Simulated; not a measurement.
# Screened interactions in TaTl2Cl6 (started from the K2PtCl6 type) (Fm-3m), part 2 of 2

Aim: U, U′ and J for the Ta t2g shell of TaTl2Cl6 (started from the K2PtCl6 type) (Fm-3m).

Non-magnetic PBE, then constrained RPA, plane waves, PAW.

So far: Set-up; PBE bands and orbital weights.

The structure was built from a prototype and need not be the compound's stable phase.

## (3) Constrained RPA: Ta t2g, bands v1 to c2, 2×2×2 mesh, medium accuracy

Constrained RPA screens the interaction with every transition except those inside the target bands, which a later many-body model would treat itself.

This step: constrained RPA on PBE, plane waves, PAW.

File input.yaml:

```yaml
crystal:
  lattice:
    - [5.08043442, 0.0, 5.08043442]
    - [5.08043442, 5.08043442, 0.0]
    - [0.0, 5.08043442, 5.08043442]
  atoms:
    - { symbol: Tl, position: [0.25, 0.25, 0.25] }
    - { symbol: Tl, position: [0.75, 0.75, 0.75] }
    - { symbol: Ta, position: [0.0, 0.0, 0.0] }
    - { symbol: Cl, position: [0.237167005, 0.237167005, 0.762832995] }
    - { symbol: Cl, position: [0.762832995, 0.762832995, 0.237167005] }
    - { symbol: Cl, position: [0.237167005, 0.762832995, 0.237167005] }
    - { symbol: Cl, position: [0.762832995, 0.237167005, 0.762832995] }
    - { symbol: Cl, position: [0.762832995, 0.237167005, 0.237167005] }
    - { symbol: Cl, position: [0.237167005, 0.762832995, 0.762832995] }
kpoints:
  mp_grid: { grid: [4, 4, 4] }
hamiltonian:
  xc: pbe
scf:
  occupations: { method: gaussian, width: 0.08 }
  n_extra_bands: 19
  max_iter: 150
  lower_state_search: "off"
output:
  crpa:
    kmesh: [2, 2, 2]
    target_bands: [v1, c2]
    projections: [{ species: Ta, l: d, shell: 5, orbitals: [dxz, dyz, dxy] }]
  local_orbitals:
    kmesh: [4, 4, 4]
    orbitals: [{ species: Ta, l: d, shell: 5, orbitals: [dxz, dyz, dxy] }]
    window: { bands: [v1, c2] }
    seedname: lo
```

Launch:

```
dft run input.yaml --threads 4 --pin off --max-ram 14745MiB --backend cpu --events-out ev --progress --plain --runs-dir out
```

Numbers of over 12 decimals in the logs are rounded to 6 here.

Output:

```text
[...]
Crystal: 9 atoms, lattice volume = 262.260 Å³
Basis set: ecut = 420 eV, 5065 PW (Γ)
Bands: 60, of which v1, the nominal top of the filled ones, is band 41 counted from 1 (40 counted from 0)
Symmetry: 48 space group operations
[...]
k-points: 8 of 64
[...]
SCF iter   1: F=—  HF=-39308.206139 eV  |F-HF|=—  |Δ(HF+E_count)|=         —  Δρ=1.56e-3  dr2=1.46e-2  ethr=1.77e-3  ⟨swp⟩=6.9  Hψ=2173  notcnv=0  defer=33
[...]
SCF iter   7: F=-39308.202032 eV  HF=-39308.202032 eV  |F-HF|=3.34e-9  |Δ(HF+E_count)|=   3.20e-7  Δρ=1.95e-6  dr2=1.70e-8  ethr=1.23e-10  ⟨swp⟩=10.8  Hψ=2285  notcnv=0
SCF 1 converged in 7 iterations: F = -39308.202032 eV  dr2 = 1.70e-8
[...]
NSCF: frozen V_eff on 11 k-points
[...]
cRPA screening: q 1/8
cRPA screening: q 2/8
cRPA screening: q 6/8 (q-point 4)
SCF converged after 7 iterations
Free energy (F): -39308.202032 eV
[...]
Internal energy: -39308.175873 eV  (E = F + TS)
E sigma→0 (E₀):  -39308.188953 eV
Entropy (-TS):   -0.026159 eV (-2.907 meV/atom)
Fermi energy:    6.072243 eV
[...]
--- Band table (eV; the first three rows and the last of 8) ---
  k-point 0: bands = [... 37 lower, 2.6689, 2.6689, 2.6689, 5.8720, 5.8720, 5.8720, 9.1282, 9.1282, ... 15 higher]
  k-point 1: bands = [... 37 lower, 2.5223, 2.5223, 2.5751, 5.9926, 6.0380, 6.0380, 8.2263, 8.3711, ... 15 higher]
  k-point 2: bands = [... 37 lower, 2.3235, 2.3235, 2.4432, 6.1315, 6.2030, 6.2030, 7.4697, 7.6454, ... 15 higher]
  k-point 7: bands = [... 37 lower, 2.3110, 2.4177, 2.4177, 6.3185, 6.3185, 6.5038, 7.4076, 7.5860, ... 15 higher]
--- cRPA (band scheme, projected local orbitals): target bands 41..43 (1-based), 3 Wannier function(s), 2×2×2 mesh, 86 bands' worth read of 91 solved, ecut_chi 136.0 eV, v(q+G=0) probe_charge, pair densities all_electron ---
  bands read: the sum over 86 bands ends inside a degenerate multiplet in 1 slot, whose members it reads at an even weight; the widest, k=0: bands 86 to 87 (counted from 1) at 1/2 each
  χ-basis size per q: N_G = 941..960
  window electrons = 1.0000, filled by tetrahedron_uncorrected; constrained ε̄⁻¹(q = 0, 0) head = 0.259285; min gauge Gram eig = 0.6495
  Kanamori averages over each shell's own Wannier functions (sites counted from 0, functions from 1):
    Site 2, 5D, 3 of 5 d orbitals (Wannier functions 1, 2, 3; wannier90's mr 2, 3, 5):
      screened: U = 2.8896 eV, U' = 2.3592 eV, J = 0.2351 eV
      screened, to within: U = 5.9e-3 eV, U' = 5.9e-3 eV, J = 4.8e-4 eV
      bare: V = 9.5329 eV, V' = 8.7939 eV, J = 0.3295 eV
  Hermiticity witness max|P − P†| over intra, direct and exchange elements: 8.88e-15 eV (screened), 1.60e-26 eV (bare)
  Reality witness max|Im| over intra, direct and exchange elements: 3.25e-18 eV (screened), 1.05e-17 eV (bare)
```

Run time: 31 s. Hardware: 4 threads of Arm Neoverse V1, shared host; peak memory 1.2 GiB.

This step gave:

- U: 2.890 eV
- U prime (inter-orbital): 2.359 eV
- J: 0.2351 eV
- bare V: 9.533 eV
- bare J: 0.3295 eV
- stated bound on U: 0.005897 eV
- U over bare V: 0.3031
- electrons in the window: 1.000
- head of the constrained inverse dielectric matrix: 0.2593
- least eigenvalue of the projection's overlap: 0.6495
- target functions: 3
- bands in the sums: 86
- r.m.s. miss of the model bands: 0.001154 eV
- width of the target bands: 0.6320 eV
- weight of the projected orbitals in the window: 0.7347

On the Ta t2g shell, screening brings the on-site interaction from 9.5 eV down to U = 2.89 eV.

Kanamori averages over each shell's functions. Crpa shells, by row:

```tsv
site	element	shell	orbitals	U (eV)	U' (eV)	J (eV)	bare V (eV)	bare V' (eV)	bare J (eV)	bound on U (eV)
3	Ta	5D	3	2.89	2.359	0.2351	9.533	8.794	0.3295	0.005897
```

Density-density elements U_iijj, eV. U matrix, by row:

```tsv
orbital	Ta3 dxz	Ta3 dyz	Ta3 dxy
Ta3 dxz	2.89	2.359	2.359
Ta3 dyz	2.359	2.89	2.359
Ta3 dxy	2.359	2.359	2.89
```

Exchange elements U_ijji, eV. J matrix, by row:

```tsv
orbital	Ta3 dxz	Ta3 dyz	Ta3 dxy
Ta3 dxz	-	0.235	0.235
Ta3 dyz	0.235	-	0.235
Ta3 dxy	0.235	0.235	-
```

Projected local orbitals of the target window. Electronic bands along the path, in eV, zero at the Fermi level; # counts the bands kept:

```tsv
point	#1	#2	#3
Γ	-0.20	-0.20	-0.20
halfway	-0.11	0.08	0.08
X	0.06	0.43	0.43
halfway	0.08	0.42	0.42
U	0.13	0.37	0.37
jump to K	0.13	0.37	0.37
halfway	0.00	0.03	0.04
Γ	-0.20	-0.20	-0.20
halfway	-0.08	-0.03	-0.03
L	0.06	0.13	0.13
halfway	0.16	0.18	0.28
W	0.25	0.25	0.43
halfway	0.11	0.38	0.43
X	0.06	0.43	0.43
```

The same for Kohn-Sham, solved directly:

```tsv
point	#1	#2	#3
Γ	-0.20	-0.20	-0.20
X	0.06	0.43	0.43
U	0.12	0.37	0.37
K	0.12	0.37	0.37
Γ	-0.20	-0.20	-0.20
L	0.06	0.13	0.13
W	0.25	0.25	0.43
X	0.06	0.43	0.43
```

The first set of electronic bands as a text plot (rows in eV):

```
    0.4 |           ****                                 ********
    0.4 |               **                                    *
    0.4 |         **      *                             *    *
    0.3 |                                                   *
    0.3 |                  *                           *
    0.3 |        *                                    *    *
    0.3 |                   *
    0.2 |                   *                        *   **
    0.2 |                                              **  *
    0.2 |       *            **                     * **
    0.2 |                    **                    ****     *
    0.1 |                ****                   **** *       *
    0.1 |               *    ***               *    *         *
    0.1 |      *       *       *                  **           *
    0.0 |           ***                       * **              *
    0.0 |         **            *            * *
    0.0 |    **                 *             *
    0.0 |        *               *          **
   -0.1 |       *
   -0.1 |   *                    ***       **
   -0.1 |      *                  **       *
   -0.1 |    **                   ***     *
   -0.2 |  **                       *    **
   -0.2 |***                         *****
         Γ           X  U|K            Γ         L        W     X
```

Onsite levels, by row:

```tsv
orbital	level less Fermi level (eV)
Ta3 dxz	0.1474
Ta3 dyz	0.1474
Ta3 dxy	0.1474
```

Largest distinct elements between sites. Hoppings, by row:

```tsv
from	to	cell	distance (Å)	t (eV)
Ta3 dyz	Ta3 dyz	0 0 -1	7.185	-0.0649
Ta3 dxy	Ta3 dxy	0 1 -1	7.185	-0.0175
Ta3 dxy	Ta3 dxy	1 -1 -1	10.16	0.0083
Ta3 dxy	Ta3 dxz	-1 1 0	7.185	-0.0043
Ta3 dxz	Ta3 dxz	0 2 -2	14.37	-0.0025
Ta3 dyz	Ta3 dyz	-1 -1 1	10.16	0.0025
Ta3 dyz	Ta3 dyz	1 1 0	12.44	0.0011
Ta3 dxy	Ta3 dxy	0 2 -2	14.37	7.00e-4
Ta3 dxz	Ta3 dxz	1 -1 2	16.07	-4.00e-4
Ta3 dyz	Ta3 dyz	-3 1 1	17.6	-2.00e-4
Ta3 dxz	Ta3 dxz	-2 2 -2	20.32	1.00e-4
Ta3 dyz	Ta3 dxz	0 0 1	7.185	0
```

## (4) Outcome

| Quantity | Value |
| --- | --- |
| Ta t2g | U 2.89 eV, U′ 2.36 eV, J 0.24 eV, bare V 9.5 eV |
| method | constrained RPA on non-magnetic PBE, 2×2×2 mesh, static; search for lower states off |

What this shows: For Ta t2g, screening cuts the on-site interaction from 9.53 eV to 2.89 eV (30 %), while J goes only from 0.33 eV to 0.24 eV: the monopole is screened far more than the multipoles. U − 2J differs from U′ by +0.06 eV, so the Kanamori relation holds well. U is 4.6 times the width of the target bands. The parent state is non-magnetic and the interaction static (zero frequency); U depends on the window and the orbitals, so it belongs to this model alone. The bands cross the Fermi level under this constraint, which need not be the crystal's state: magnetic order, correlation or a lattice distortion may open a gap. Spin-orbit coupling, which is strong for atoms this heavy, is left out. Coarse meshes can leave U off its limit, most where the target bands are metallic.

[Paths, hosts, dates, memory and timing lines, banners, echoed tables and standing remarks are left out of the program output.]

[Logs are printed without paths, hosts, clocks, repeated set-up lines and the standing remarks that a program may print on its own settings, such as how far it seeks lower states.]

[Runs of the session that timed out or met a known fault of the program may be left out.]

[Hosts, paths, dates, database ids (printed as entryN), source tags and the programs' standing remarks are cut or masked in the printed files.]
